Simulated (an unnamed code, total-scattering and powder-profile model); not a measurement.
**TiCr₃: what the settings do to G(r)**

Space group Immm (no. 71), a = 2.9294 Å, b = 4.1388 Å, c = 8.3334 Å.

| site | atom | x | y | z |
| --- | --- | --- | --- | --- |
| 2b | Cr | 1/2 | 0 | 0 |
| 4i | Cr | 1/2 | 1/2 | 0.7392 |
| 2d | Ti | 0 | 1/2 | 0 |

A made-up structure: cell and coordinates come from a PBE relaxation of a made-up starting structure.

Simulated PDF in the usual small-box form: Gaussian pair peaks weighted by bi bj/⟨b⟩² (atomic numbers for X-rays), the baseline −4πρ₀r, resolution damping and a Fourier cut at Qmax. Base settings: X-ray weights (bi = Z), Uiso Cr 0.0089, Ti 0.0089 Å², Qmax 30 Å⁻¹, Qdamp 0.02 Å⁻¹, Qbroad 0.017 Å⁻¹, δ₂ 0 Å², r up to 8.0 Å.

Maxima of clear prominence from the shortest distance on (24 at most), r in Å (G in Å⁻²): 2.54 (6.3), 4.15 (3.7), 4.88 (11.1), 5.86 (-3.2), 6.46 (10.9), 7.19 (2.0), 7.62 (4.2).

Change: Qmax to 8.

Maxima: 2.59 (4.5), 4.03 (1.8), 4.90 (7.3), 6.48 (6.9), 7.50 (3.3). Against the base, the maximum nearest 2.54 Å goes from 6.3 to 4.5 Å⁻² (shells may merge or split there), the r.m.s. of G beyond 5.6 Å goes from 4.56 to 3.84, the largest change of G is -3.8 Å⁻², at 4.9 Å and the ripple well below the shortest distance goes from 0.00 to 0.40. Qmax sets the resolution: a lower cut widens all peaks alike and adds ripples of period 2π/Qmax.

Change: Qmax removed.

Maxima: 2.54 (6.3), 4.15 (3.7), 4.88 (11.1), 5.86 (-3.2), 6.46 (10.9), 7.19 (2.0), 7.62 (4.2). Against the base, the maximum nearest 2.54 Å goes from 6.3 to 6.3 Å⁻² (shells may merge or split there), the r.m.s. of G beyond 5.6 Å goes from 4.56 to 4.56 and the largest change of G is -0.0 Å⁻², at 3.2 Å. Qmax sets the resolution: a lower cut widens all peaks alike and adds ripples of period 2π/Qmax.

Change: the radiation to neutrons.

Maxima: 2.41 (3.5), 3.01 (6.3), 4.26 (2.8), 4.85 (17.8), 6.39 (7.7), 7.12 (1.1), 7.69 (5.4). Against the base, the maximum nearest 2.54 Å goes from 6.3 to 3.5 Å⁻² (shells may merge or split there), the r.m.s. of G beyond 5.6 Å goes from 4.56 to 3.89 and the largest change of G is -11.3 Å⁻², at 2.7 Å. Distances stay, weights change with bi bj. Ti scatters neutrons with a negative length, so pairs with the other elements lower G in the neutron run, where the deepest near point is -7.8 Å⁻² at 2.70 Å.

Change: Qdamp to 0.08.

Maxima: 2.54 (6.2), 4.15 (3.5), 4.88 (10.4), 6.46 (9.6), 7.18 (1.7), 7.61 (3.5). Against the base, the maximum nearest 2.54 Å goes from 6.3 to 6.2 Å⁻² (shells may merge or split there), the r.m.s. of G beyond 5.6 Å goes from 4.56 to 3.98 and the largest change of G is -1.3 Å⁻², at 6.5 Å. Qdamp scales G by exp(−(Qdamp r)²/2), so it lowers the near peaks least.

**Question.** One more setting was changed from the base, and the maxima became 2.54 (8.8), 2.93 (3.8), 4.15 (4.4), 4.88 (12.0), 5.86 (-3.1), 6.46 (11.3), 7.18 (2.2), 7.62 (4.5). Which, and how?

Against the base, the maximum nearest 2.54 Å goes from 6.3 to 8.8 Å⁻² (shells may merge or split there), the r.m.s. of G beyond 5.6 Å goes from 4.56 to 4.69 and the largest change of G is +2.2 Å⁻², at 2.5 Å. The change: δ₂ to 3. δ₂ narrows mostly the nearest peaks, as correlated motion does.

Measured cost of a run of the study that this comes from (unnamed code, cell relaxation, PBE, spin-polarised, TiCr3, 4 atoms, k-mesh 11×11×11, cutoff 420 eV): 1.9 min on 4 threads of AMD EPYC 7R13 (Zen 3), shared host.

[A formula made up here can match a known compound.]
